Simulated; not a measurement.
**Current against voltage: H2, between Al atomic chains**

Aim: the current at finite bias, with the potential solved under it.

Calculated with an electronic-structure code; DFT PBE, plane waves, PAW; relaxation of a junction, electrodes held but for their tips, in the first sound run; inputs show where later runs differ.

### 1. The starting structure

The cell holds 36 atoms: 34 Al and 2 H. Cell: a = 6.000 Å, b = 6.000 Å, c = 95.010 Å, α = 90.0°, β = 90.0°, γ = 90.0°. Electrodes: Al atomic chain; the apex atoms were set 3.890 Å apart. Regions: lower lead, 17 atoms (17 Al); bridge, 2 atoms (2 H); upper lead, 17 atoms (17 Al). Vacuum lies along a, b and c.

### 2. Relaxing the junction

The bridge and the electrodes' tips relax, while 30 atoms stay at the lead's spacing, so that the ends still repeat as a lead. The cutoff is set under the files' recommended one to save time.

Contents of input.yaml:

```yaml
crystal:
  lattice:
    - [6.0, 0.0, 0.0]
    - [0.0, 6.0, 0.0]
    - [0.0, 0.0, 95.01]
  atoms:
    - { symbol: Al, position: [0.5, 0.5, 0.0] }
    - { symbol: Al, position: [0.5, 0.5, 0.025365751] }
    - { symbol: Al, position: [0.5, 0.5, 0.050731502] }
    - { symbol: Al, position: [0.5, 0.5, 0.076097253] }
    - { symbol: Al, position: [0.5, 0.5, 0.101463004] }
    - { symbol: Al, position: [0.5, 0.5, 0.126828755] }
    - { symbol: Al, position: [0.5, 0.5, 0.152194506] }
    - { symbol: Al, position: [0.5, 0.5, 0.177560257] }
    - { symbol: Al, position: [0.5, 0.5, 0.202926008] }
    - { symbol: Al, position: [0.5, 0.5, 0.228291759] }
    - { symbol: Al, position: [0.5, 0.5, 0.25365751] }
    - { symbol: Al, position: [0.5, 0.5, 0.279023261] }
    - { symbol: Al, position: [0.5, 0.5, 0.304389012] }
    - { symbol: Al, position: [0.5, 0.5, 0.329754763] }
    - { symbol: Al, position: [0.5, 0.5, 0.355120514] }
    - { symbol: Al, position: [0.5, 0.5, 0.380486265] }
    - { symbol: Al, position: [0.5, 0.5, 0.405852016] }
    - { symbol: H, position: [0.5, 0.5, 0.421850332] }
    - { symbol: H, position: [0.5, 0.5, 0.430796758] }
    - { symbol: Al, position: [0.5, 0.5, 0.446795074] }
    - { symbol: Al, position: [0.5, 0.5, 0.472160825] }
    - { symbol: Al, position: [0.5, 0.5, 0.497526576] }
    - { symbol: Al, position: [0.5, 0.5, 0.522892327] }
    - { symbol: Al, position: [0.5, 0.5, 0.548258078] }
    - { symbol: Al, position: [0.5, 0.5, 0.573623829] }
    - { symbol: Al, position: [0.5, 0.5, 0.59898958] }
    - { symbol: Al, position: [0.5, 0.5, 0.624355331] }
    - { symbol: Al, position: [0.5, 0.5, 0.649721082] }
    - { symbol: Al, position: [0.5, 0.5, 0.675086833] }
    - { symbol: Al, position: [0.5, 0.5, 0.700452584] }
    - { symbol: Al, position: [0.5, 0.5, 0.725818335] }
    - { symbol: Al, position: [0.5, 0.5, 0.751184086] }
    - { symbol: Al, position: [0.5, 0.5, 0.776549837] }
    - { symbol: Al, position: [0.5, 0.5, 0.801915588] }
    - { symbol: Al, position: [0.5, 0.5, 0.827281339] }
    - { symbol: Al, position: [0.5, 0.5, 0.85264709] }
kpoints:
  mp_grid: { grid: [1, 1, 1] }
scf:
  occupations: { method: fermi_dirac, width: 0.1 }
hamiltonian:
  xc: pbe
relax:
  constraints:
    - { sites: [0, 1, 2, 3, 4, 5, 6, 7, 8, 9, 10, 11, 12, 13, 14, 21, 22, 23, 24, 25, 26, 27, 28, 29, 30, 31, 32, 33, 34, 35] }
  f_tol: 0.07
  max_steps: 30
basis:
  ecutwfc: "340 eV"
```

Launch:

```bash
$ dft run input.yaml --threads 4 --pin off --max-ram 16384MiB --backend cpu --events-out ev --progress --plain --runs-dir out
```

Numbers of over 12 decimals in the logs are rounded to 6 here.

The program printed:

```text
Warning: basis.ecutwfc = 340 eV is below the records' recommended 420 eV, and the density's cutoff is lower with it unless basis.ecutrho_ratio is high enough to keep the records' density cutoff: compare with a run at a higher cutoff
Engine: dft, aarch64-unknown-linux-gnu
Pseudopotentials: kind: paw
Pseudopotential: Al, paw, valence charge 3, recommended cutoff 420 eV (normal), Al.paw
Pseudopotential: H, paw, valence charge 1, recommended cutoff 420 eV (normal), H.paw
Functional definition: PBE
  parameter kappa = 0.804
  parameter beta = 0.066725
  exchange = pbe_x(kappa = kappa, mu = beta*pi^2/3)
  correlation = pbe_c(beta = beta)
Crystal: 36 atoms, lattice volume = 3420.360 Å³
Basis set: ecut = 340 eV, 48457 PW (Γ), exchange–correlation on 80×80×1152 points (8 copies of the dense FFT grid, shifted against one another)
Bands: 88, of which v1, the nominal top of the filled ones, is band 52 counted from 1 (51 counted from 0)
Symmetry: 16 space group operations
Space group: P4/mmm (ITA 123), of the structure as read, at distance tolerance 1.5e-4 Å
k-points: 1
Non-local potential: Al, projectors of the file, l = 0: 2, l = 1: 2, l = 2: 1
Non-local potential: H, projectors of the file, l = 0: 2, l = 1: 1
PAW form: soft (Blöchl's): semilocal exchange-correlation on the pseudo side does not see the compensation charge
PAW one-centre angular grid: Al, 110 points (default); XC on 64 Gauss nodes
PAW one-centre angular grid: H, 110 points (default); XC on 64 Gauss nodes
Initial density: superposition of atomic densities (neutral atoms: chi_scale 0, normalization atom), corrected by the library's trained network
Initial wavefunctions: pseudopotential atomic-orbital guess
Functional: x = pbe(κ = 0.804, μ = 0.219515), c = pbe(β = 0.066725)
SCF iter   1: F=—  HF=-18233.188369 eV  |F-HF|=—  |Δ(HF+E_count)|=         —  Δρ=4.09e-3  dr2=2.25e1  ethr=1.77e-3  ⟨swp⟩=9.0  Hψ=455  notcnv=0
preconditioner: auto → LDOS  [metal: Δε(μ)=0.148 eV  Ē_g=4.163 eV  σ=0.100 eV  W_gap=0.35  n_scr=222 (ndim 8)  ℏωp=6.4 eV  f_vac=0.268  D(μ)=48.11/eV (n_scr^D=264)  β→1.0]
SCF iter   2: F=—  HF=-18232.935668 eV  |F-HF|=—  |Δ(HF+E_count)|=   2.53e-1  Δρ=1.67e-3  dr2=8.23e-1  ethr=1.77e-3  ⟨swp⟩=3.0  Hψ=158  notcnv=0
SCF iter   3: F=—  HF=-18232.927137 eV  |F-HF|=—  |Δ(HF+E_count)|=   8.53e-3  Δρ=6.75e-4  dr2=1.95e-1  ethr=7.92e-4  ⟨swp⟩=2.0  Hψ=141  notcnv=0
SCF iter   4: F=—  HF=-18232.923165 eV  |F-HF|=—  |Δ(HF+E_count)|=   3.97e-3  Δρ=2.60e-4  dr2=2.00e-2  ethr=1.88e-4  ⟨swp⟩=1.0  Hψ=88  notcnv=0
SCF iter   5: F=—  HF=-18232.921959 eV  |F-HF|=—  |Δ(HF+E_count)|=   1.21e-3  Δρ=1.29e-4  dr2=4.63e-3  ethr=1.92e-5  ⟨swp⟩=3.0  Hψ=128  notcnv=0
SCF iter   6: F=—  HF=-18232.921822 eV  |F-HF|=—  |Δ(HF+E_count)|=   1.37e-4  Δρ=3.58e-5  dr2=3.45e-4  ethr=4.45e-6  ⟨swp⟩=2.0  Hψ=90  notcnv=0
SCF iter   7: F=—  HF=-18232.921830 eV  |F-HF|=—  |Δ(HF+E_count)|=   7.74e-6  Δρ=1.32e-5  dr2=1.29e-4  ethr=3.32e-7  ⟨swp⟩=2.0  Hψ=154  notcnv=0
SCF iter   8: F=-18232.921815 eV  HF=-18232.921827 eV  |F-HF|=1.23e-5  |Δ(HF+E_count)|=   2.13e-6  Δρ=5.61e-6  dr2=1.45e-5  ethr=9.62e-8  ⟨swp⟩=2.0  Hψ=234  notcnv=0
SCF 1 converged in 8 iterations: F = -18232.921815 eV  dr2 = 1.45e-5
  greatest PAW one-centre occupation: 0.574 electrons in one spin orbital (limit 2), on the Al atom at site 0 (counted from 0), in its partial waves of l = 0
relax step   1: F+E_penalty+E_count = -18232.92181506 eV  Δ(F+E_penalty+E_count) = +0.000e0 eV  max|allowed force component| = 2.930e0 eV/Å  Δτ_max = 0.0000 Å  (8 SCF iters, dr2 threshold 1.00e-4 eV, accepted)
Initial density: handed on by an earlier stage of this run
Initial wavefunctions: those handed on with the density
SCF iter   1: F=—  HF=-18233.842495 eV  |F-HF|=—  |Δ(HF+E_count)|=         —  Δρ=3.18e-3  dr2=1.13e1  ethr=3.10e-3  ⟨swp⟩=6.0  Hψ=267  notcnv=0
preconditioner: auto → LDOS  [metal: Δε(μ)=0.149 eV  Ē_g=4.150 eV  σ=0.100 eV  W_gap=0.35  n_scr=222 (ndim 8)  ℏωp=6.4 eV  f_vac=0.348  D(μ)=50.41/eV (n_scr^D=280)  β→1.0]
SCF iter   2: F=—  HF=-18233.715268 eV  |F-HF|=—  |Δ(HF+E_count)|=   1.27e-1  Δρ=1.25e-3  dr2=3.60e0  ethr=3.10e-3  ⟨swp⟩=2.0  Hψ=103  notcnv=0
SCF iter   3: F=—  HF=-18233.691942 eV  |F-HF|=—  |Δ(HF+E_count)|=   2.33e-2  Δρ=5.00e-4  dr2=3.88e-2  ethr=3.10e-3  ⟨swp⟩=1.0  Hψ=88  notcnv=0
SCF iter   4: F=—  HF=-18233.688088 eV  |F-HF|=—  |Δ(HF+E_count)|=   3.85e-3  Δρ=2.47e-4  dr2=5.61e-3  ethr=3.73e-5  ⟨swp⟩=2.0  Hψ=95  notcnv=0
SCF iter   5: F=—  HF=-18233.687741 eV  |F-HF|=—  |Δ(HF+E_count)|=   3.47e-4  Δρ=1.18e-4  dr2=6.17e-3  ethr=5.39e-6  ⟨swp⟩=3.0  Hψ=138  notcnv=0
SCF iter   6: F=—  HF=-18233.687549 eV  |F-HF|=—  |Δ(HF+E_count)|=   1.92e-4  Δρ=2.44e-5  dr2=1.20e-4  ethr=5.39e-6  ⟨swp⟩=1.0  Hψ=88  notcnv=0
SCF iter   7: F=-18233.687490 eV  HF=-18233.687556 eV  |F-HF|=6.54e-5  |Δ(HF+E_count)|=   6.45e-6  Δρ=1.08e-5  dr2=7.09e-5  ethr=9.62e-8  ⟨swp⟩=3.0  Hψ=296  notcnv=0
SCF 2 converged in 7 iterations: F = -18233.687490 eV  dr2 = 7.09e-5
  greatest PAW one-centre occupation: 0.574 electrons in one spin orbital (limit 2), on the Al atom at site 35 (counted from 0), in its partial waves of l = 0
relax step   2: F+E_penalty+E_count = -18233.68749012 eV  Δ(F+E_penalty+E_count) = -7.657e-1 eV  max|allowed force component| = 9.009e-1 eV/Å  Δτ_max = 0.1826 Å  (7 SCF iters, dr2 threshold 1.00e-4 eV, accepted)
iter 1 solved again at ethr=2.69e-3 eV; its pass at ethr=3.10e-3 eV (dr2=2.80e0 eV) is discarded
SCF iter   1: F=—  HF=-18233.810500 eV  |F-HF|=—  |Δ(HF+E_count)|=         —  Δρ=1.44e-3  dr2=2.98e0  ethr=2.69e-3  ⟨swp⟩=1.0  Hψ=300  notcnv=0
preconditioner: auto → LDOS  [metal: Δε(μ)=0.143 eV  Ē_g=4.157 eV  σ=0.100 eV  W_gap=0.34  n_scr=222 (ndim 8)  ℏωp=6.4 eV  f_vac=0.350  D(μ)=51.41/eV (n_scr^D=288)  β→1.0]
SCF iter   2: F=—  HF=-18233.787540 eV  |F-HF|=—  |Δ(HF+E_count)|=   2.30e-2  Δρ=4.94e-4  dr2=4.95e-1  ethr=2.69e-3  ⟨swp⟩=1.0  Hψ=88  notcnv=0
SCF iter   3: F=—  HF=-18233.784529 eV  |F-HF|=—  |Δ(HF+E_count)|=   3.01e-3  Δρ=2.13e-4  dr2=7.84e-3  ethr=4.76e-4  ⟨swp⟩=1.0  Hψ=88  notcnv=0
SCF iter   4: F=—  HF=-18233.783881 eV  |F-HF|=—  |Δ(HF+E_count)|=   6.47e-4  Δρ=1.32e-4  dr2=4.28e-3  ethr=7.54e-6  ⟨swp⟩=2.0  Hψ=122  notcnv=0
SCF iter   5: F=—  HF=-18233.783710 eV  |F-HF|=—  |Δ(HF+E_count)|=   1.72e-4  Δρ=5.52e-5  dr2=4.11e-4  ethr=4.11e-6  ⟨swp⟩=1.0  Hψ=88  notcnv=0
SCF iter   6: F=—  HF=-18233.783690 eV  |F-HF|=—  |Δ(HF+E_count)|=   2.02e-5  Δρ=1.66e-5  dr2=8.95e-5  ethr=3.95e-7  ⟨swp⟩=2.0  Hψ=143  notcnv=0
SCF iter   7: F=-18233.783683 eV  HF=-18233.783687 eV  |F-HF|=3.66e-6  |Δ(HF+E_count)|=   3.05e-6  Δρ=4.19e-6  dr2=4.47e-6  ethr=4.88e-8  ⟨swp⟩=4.0  Hψ=241  notcnv=0
SCF 3 converged in 7 iterations: F = -18233.783683 eV  dr2 = 4.47e-6
relax step   3: F+E_penalty+E_count = -18233.78368289 eV  Δ(F+E_penalty+E_count) = -9.619e-2 eV  max|allowed force component| = 5.482e-1 eV/Å  Δτ_max = 0.0672 Å  (7 SCF iters, dr2 threshold 5.07e-5 eV, accepted)
iter 1 solved again at ethr=4.43e-4 eV; its pass at ethr=3.10e-3 eV (dr2=4.61e-1 eV) is discarded
SCF iter   1: F=—  HF=-18233.821011 eV  |F-HF|=—  |Δ(HF+E_count)|=         —  Δρ=9.32e-4  dr2=4.66e-1  ethr=4.43e-4  ⟨swp⟩=1.0  Hψ=299  notcnv=0
preconditioner: auto → LDOS  [metal: Δε(μ)=0.141 eV  Ē_g=4.257 eV  σ=0.100 eV  W_gap=0.34  n_scr=222 (ndim 8)  ℏωp=6.5 eV  f_vac=0.350  D(μ)=51.87/eV (n_scr^D=298)  β→1.0]
SCF iter   2: F=—  HF=-18233.814709 eV  |F-HF|=—  |Δ(HF+E_count)|=   6.30e-3  Δρ=2.85e-4  dr2=1.60e-1  ethr=4.43e-4  ⟨swp⟩=1.0  Hψ=88  notcnv=0
SCF iter   3: F=—  HF=-18233.813427 eV  |F-HF|=—  |Δ(HF+E_count)|=   1.28e-3  Δρ=7.64e-5  dr2=3.59e-3  ethr=1.54e-4  ⟨swp⟩=1.0  Hψ=88  notcnv=0
SCF iter   4: F=—  HF=-18233.813220 eV  |F-HF|=—  |Δ(HF+E_count)|=   2.06e-4  Δρ=5.24e-5  dr2=1.30e-3  ethr=3.45e-6  ⟨swp⟩=1.0  Hψ=102  notcnv=0
SCF iter   5: F=—  HF=-18233.813184 eV  |F-HF|=—  |Δ(HF+E_count)|=   3.68e-5  Δρ=2.17e-5  dr2=8.54e-5  ethr=1.25e-6  ⟨swp⟩=1.0  Hψ=88  notcnv=0
SCF iter   6: F=-18233.813174 eV  HF=-18233.813181 eV  |F-HF|=7.39e-6  |Δ(HF+E_count)|=   2.57e-6  Δρ=1.03e-5  dr2=9.87e-6  ethr=2.73e-8  ⟨swp⟩=5.0  Hψ=263  notcnv=0
SCF 4 converged in 6 iterations: F = -18233.813174 eV  dr2 = 9.87e-6
relax step   4: F+E_penalty+E_count = -18233.81317369 eV  Δ(F+E_penalty+E_count) = -2.949e-2 eV  max|allowed force component| = 6.523e-2 eV/Å  Δτ_max = 0.0581 Å  (6 SCF iters, dr2 threshold 2.84e-5 eV, accepted)
iter 1 solved again at ethr=1.74e-8 eV; its pass at ethr=3.10e-3 eV (dr2=1.81e-5 eV) is discarded
SCF iter   1: F=—  HF=-18233.813409 eV  |F-HF|=—  |Δ(HF+E_count)|=         —  Δρ=1.15e-5  dr2=1.80e-5  ethr=1.74e-8  ⟨swp⟩=1.0  Hψ=212  notcnv=0
preconditioner: auto → LDOS  [metal: Δε(μ)=0.140 eV  Ē_g=4.254 eV  σ=0.100 eV  W_gap=0.33  n_scr=222 (ndim 8)  ℏωp=6.5 eV  f_vac=0.350  D(μ)=51.96/eV (n_scr^D=298)  β→1.0]
SCF iter   2: F=—  HF=-18233.813181 eV  |F-HF|=—  |Δ(HF+E_count)|=   2.28e-4  Δρ=8.30e-6  dr2=1.74e-5  ethr=1.73e-8  ⟨swp⟩=2.0  Hψ=156  notcnv=0
SCF iter   3: F=—  HF=-18233.813180 eV  |F-HF|=—  |Δ(HF+E_count)|=   1.05e-6  Δρ=3.09e-6  dr2=3.30e-6  ethr=1.67e-8  ⟨swp⟩=1.0  Hψ=88  notcnv=0
SCF iter   4: F=—  HF=-18233.813180 eV  |F-HF|=—  |Δ(HF+E_count)|=   4.28e-8  Δρ=2.00e-6  dr2=3.39e-7  ethr=3.17e-9  ⟨swp⟩=2.0  Hψ=130  notcnv=0
SCF iter   5: F=—  HF=-18233.813180 eV  |F-HF|=—  |Δ(HF+E_count)|=   7.05e-8  Δρ=7.35e-7  dr2=1.13e-7  ethr=9.62e-11  ⟨swp⟩=5.0  Hψ=265  notcnv=0
SCF iter   6: F=-18233.813180 eV  HF=-18233.813180 eV  |F-HF|=7.54e-8  |Δ(HF+E_count)|=   5.18e-9  Δρ=4.44e-7  dr2=7.77e-8  ethr=9.62e-11  ⟨swp⟩=4.0  Hψ=227  notcnv=0
SCF 5 converged in 6 iterations: F = -18233.813180 eV  dr2 = 7.77e-8
relax step   5: F+E_penalty+E_count = -18233.81317976 eV  Δ(F+E_penalty+E_count) = -6.068e-6 eV  max|allowed force component| = 6.657e-2 eV/Å  Δτ_max = 0.0000 Å  (6 SCF iters, accepted)
SCF converged after 6 iterations
Free energy (F): -18233.813180 eV
Harris-Foulkes:  -18233.813180 eV  (|F-HF|=7.54e-8)
Internal energy: -18232.104670 eV  (E = F + TS)
E sigma→0 (E₀):  -18232.958925 eV
Entropy (-TS):   -1.708510 eV (-47.459 meV/atom)
Fermi energy:    -1.712834 eV
--- Per-component energies (eV) ---
  E_band       = -513.556212
  E_kinetic    = 697.898579
  E_local      = -8343.097554  (includes V_loc(G=0)·N_el)
  E_nonlocal   = 390.778893
  E_hartree    = 3875.449104
  E_xc         = -1274.874411
  E_vxc        = -878.456104  (∫ρ·V_xc dr)
  E_paw        = -15896.328322  (= ΣΔE_a)
  E_vpaw       = -131.596662  (= ΣTr[D̂ρ^β])
  E_aug_tail   = -0.003916  (compensation charges beyond the density's cutoff)
  E_ewald      = 2318.072958
  E_smearing   = -1.708510  (= −TS)
  E_closure    = 0.000000  (closes the sum)
  Σ components = -18233.813180   (vs F -18233.813180, Δ=0.00e0)
--- Forces (eV/Å), atoms counted from 1 ---
  atom   1  Al    -0.00000000     0.00000000    -1.88776613
  atom   2  Al     0.00000000     0.00000000     1.26157655
  atom   3  Al     0.00000000     0.00000000     0.19974551
  atom   4  Al     0.00000000     0.00000000     0.12366687
  atom   5  Al     0.00000000     0.00000000     0.12516683
  atom   6  Al    -0.00000000     0.00000000     0.05662357
  atom   7  Al    -0.00000000    -0.00000000     0.02204291
  atom   8  Al     0.00000000     0.00000000     0.01913020
  atom   9  Al     0.00000000    -0.00000000     0.01071774
  atom  10  Al     0.00000000     0.00000000    -0.00410383
  atom  11  Al    -0.00000000     0.00000000     0.00614231
  atom  12  Al    -0.00000000    -0.00000000     0.02252262
  atom  13  Al    -0.00000000    -0.00000000    -0.07181579
  atom  14  Al     0.00000000     0.00000000    -0.03996234
  atom  15  Al    -0.00000000    -0.00000000    -0.96744436
  atom  16  Al    -0.00000000    -0.00000000     0.01584712
  atom  17  Al     0.00000000     0.00000000     0.06657356
  atom  18  H      0.00000000     0.00000000    -0.05052359
  atom  19  H      0.00000000     0.00000000     0.05052359
  atom  20  Al     0.00000000     0.00000000    -0.06657356
  atom  21  Al    -0.00000000    -0.00000000    -0.01584712
  atom  22  Al    -0.00000000    -0.00000000     0.96744436
  atom  23  Al     0.00000000    -0.00000000     0.03996234
  atom  24  Al    -0.00000000     0.00000000     0.07181579
  atom  25  Al    -0.00000000    -0.00000000    -0.02252262
  atom  26  Al    -0.00000000     0.00000000    -0.00614231
  atom  27  Al     0.00000000     0.00000000     0.00410383
  atom  28  Al     0.00000000     0.00000000    -0.01071774
  atom  29  Al    -0.00000000     0.00000000    -0.01913020
  atom  30  Al    -0.00000000    -0.00000000    -0.02204291
  atom  31  Al    -0.00000000    -0.00000000    -0.05662357
  atom  32  Al     0.00000000     0.00000000    -0.12516683
  atom  33  Al     0.00000000     0.00000000    -0.12366687
  atom  34  Al    -0.00000000    -0.00000000    -0.19974551
  atom  35  Al     0.00000000     0.00000000    -1.26157655
  atom  36  Al    -0.00000000     0.00000000     1.88776613
  max |Σ_I F_I| component: 1.39e-24 eV/Å
--- Relaxed structure (5 steps of the walk, 5 accepted, 0 SCFs on fresh bases) ---
  F+E_penalty+E_count = -18233.81317976 eV   max|allowed force component| = 6.657e-2 eV/Å
  atoms:
    - { symbol: Al, position: [0.5, 0.5, 0.0] }
    - { symbol: Al, position: [0.5, 0.5, 0.025366] }
    - { symbol: Al, position: [0.5, 0.5, 0.050732] }
    - { symbol: Al, position: [0.5, 0.5, 0.076097253] }
    - { symbol: Al, position: [0.5, 0.5, 0.101463] }
    - { symbol: Al, position: [0.5, 0.5, 0.126828755] }
    - { symbol: Al, position: [0.5, 0.5, 0.152194506] }
    - { symbol: Al, position: [0.5, 0.5, 0.177560] }
    - { symbol: Al, position: [0.5, 0.5, 0.202926] }
    - { symbol: Al, position: [0.5, 0.5, 0.228292] }
    - { symbol: Al, position: [0.5, 0.5, 0.25365751] }
    - { symbol: Al, position: [0.5, 0.5, 0.279023261] }
    - { symbol: Al, position: [0.5, 0.5, 0.304389012] }
    - { symbol: Al, position: [0.5, 0.5, 0.329754763] }
    - { symbol: Al, position: [0.5, 0.5, 0.355121] }
    - { symbol: Al, position: [0.5, 0.5, 0.379097] }
    - { symbol: Al, position: [0.5, 0.5, 0.403102] }
    - { symbol: H, position: [0.5, 0.5, 0.419660] }
    - { symbol: H, position: [0.5, 0.5, 0.432987] }
    - { symbol: Al, position: [0.5, 0.5, 0.449545] }
    - { symbol: Al, position: [0.5, 0.5, 0.473550] }
    - { symbol: Al, position: [0.5, 0.5, 0.497527] }
    - { symbol: Al, position: [0.5, 0.5, 0.522892327] }
    - { symbol: Al, position: [0.5, 0.5, 0.548258078] }
    - { symbol: Al, position: [0.5, 0.5, 0.573623829] }
    - { symbol: Al, position: [0.5, 0.5, 0.59898958] }
    - { symbol: Al, position: [0.5, 0.5, 0.624355] }
    - { symbol: Al, position: [0.5, 0.5, 0.649721082] }
    - { symbol: Al, position: [0.5, 0.5, 0.675087] }
    - { symbol: Al, position: [0.5, 0.5, 0.700452584] }
    - { symbol: Al, position: [0.5, 0.5, 0.725818335] }
    - { symbol: Al, position: [0.5, 0.5, 0.751184] }
    - { symbol: Al, position: [0.5, 0.5, 0.776550] }
    - { symbol: Al, position: [0.5, 0.5, 0.801915588] }
    - { symbol: Al, position: [0.5, 0.5, 0.827281339] }
    - { symbol: Al, position: [0.5, 0.5, 0.852647] }
```

Wall time 26 s (4 threads of Arm Neoverse V1, shared host); peak memory 1.4 GiB; 90 s of CPU time.

Step by step:

| step | energy less that of the first step (eV) | largest force component (eV/Å) |
| --- | --- | --- |
| 1 | 0.0000 | 2.9301 |
| 2 | -0.7657 | 0.9009 |
| 3 | -0.8619 | 0.5482 |
| 4 | -0.8914 | 0.0652 |
| 5 | -0.8914 | 0.0666 |

Forces are held to the 16 operations that the run works with; a distortion that breaks them can't arise in this run.

The atoms that moved most (Å):

| atom | dx | dy | dz | length |
| --- | --- | --- | --- | --- |
| Al17 | 0.000 | 0.000 | -0.261 | 0.261 |
| Al20 | 0.000 | 0.000 | 0.261 | 0.261 |
| H18 | 0.000 | 0.000 | -0.208 | 0.208 |
| H19 | 0.000 | 0.000 | 0.208 | 0.208 |
| Al16 | 0.000 | 0.000 | -0.132 | 0.132 |
| Al21 | 0.000 | 0.000 | 0.132 | 0.132 |

Final coordinates:

```xyz
36
Lattice="6.0000 0.0000 0.0000 0.0000 6.0000 0.0000 0.0000 0.0000 95.0100" Properties=species:S:1:pos:R:3
Al    3.0000    3.0000    0.0000
Al    3.0000    3.0000    2.4100
Al    3.0000    3.0000    4.8200
Al    3.0000    3.0000    7.2300
Al    3.0000    3.0000    9.6400
Al    3.0000    3.0000   12.0500
Al    3.0000    3.0000   14.4600
Al    3.0000    3.0000   16.8700
Al    3.0000    3.0000   19.2800
Al    3.0000    3.0000   21.6900
Al    3.0000    3.0000   24.1000
Al    3.0000    3.0000   26.5100
Al    3.0000    3.0000   28.9200
Al    3.0000    3.0000   31.3300
Al    3.0000    3.0000   33.7400
Al    3.0000    3.0000   36.0180
Al    3.0000    3.0000   38.2988
H     3.0000    3.0000   39.8719
H     3.0000    3.0000   41.1381
Al    3.0000    3.0000   42.7112
Al    3.0000    3.0000   44.9920
Al    3.0000    3.0000   47.2700
Al    3.0000    3.0000   49.6800
Al    3.0000    3.0000   52.0900
Al    3.0000    3.0000   54.5000
Al    3.0000    3.0000   56.9100
Al    3.0000    3.0000   59.3200
Al    3.0000    3.0000   61.7300
Al    3.0000    3.0000   64.1400
Al    3.0000    3.0000   66.5500
Al    3.0000    3.0000   68.9600
Al    3.0000    3.0000   71.3700
Al    3.0000    3.0000   73.7800
Al    3.0000    3.0000   76.1900
Al    3.0000    3.0000   78.6000
Al    3.0000    3.0000   81.0100
```

Numbers from this step:

```yaml
energy_at_zero_smearing: -18232.9589 eV
```

The largest force component on a free atom ends at 0.067 eV/Å, under the limit of 0.07. The apex atoms end 4.41 Å apart, and their nearest bridge atoms lie at 1.57 Å (Al–H) and 1.57 Å (Al–H).

[end of part 1 of 2]

[Logs are printed without paths, hosts, clocks, repeated set-up lines and the standing remarks that a program may print on its own settings, such as how far it seeks lower states.]

[Hosts, paths, dates, database ids (printed as entryN), source tags and the programs' standing remarks are cut or masked in the printed files.]
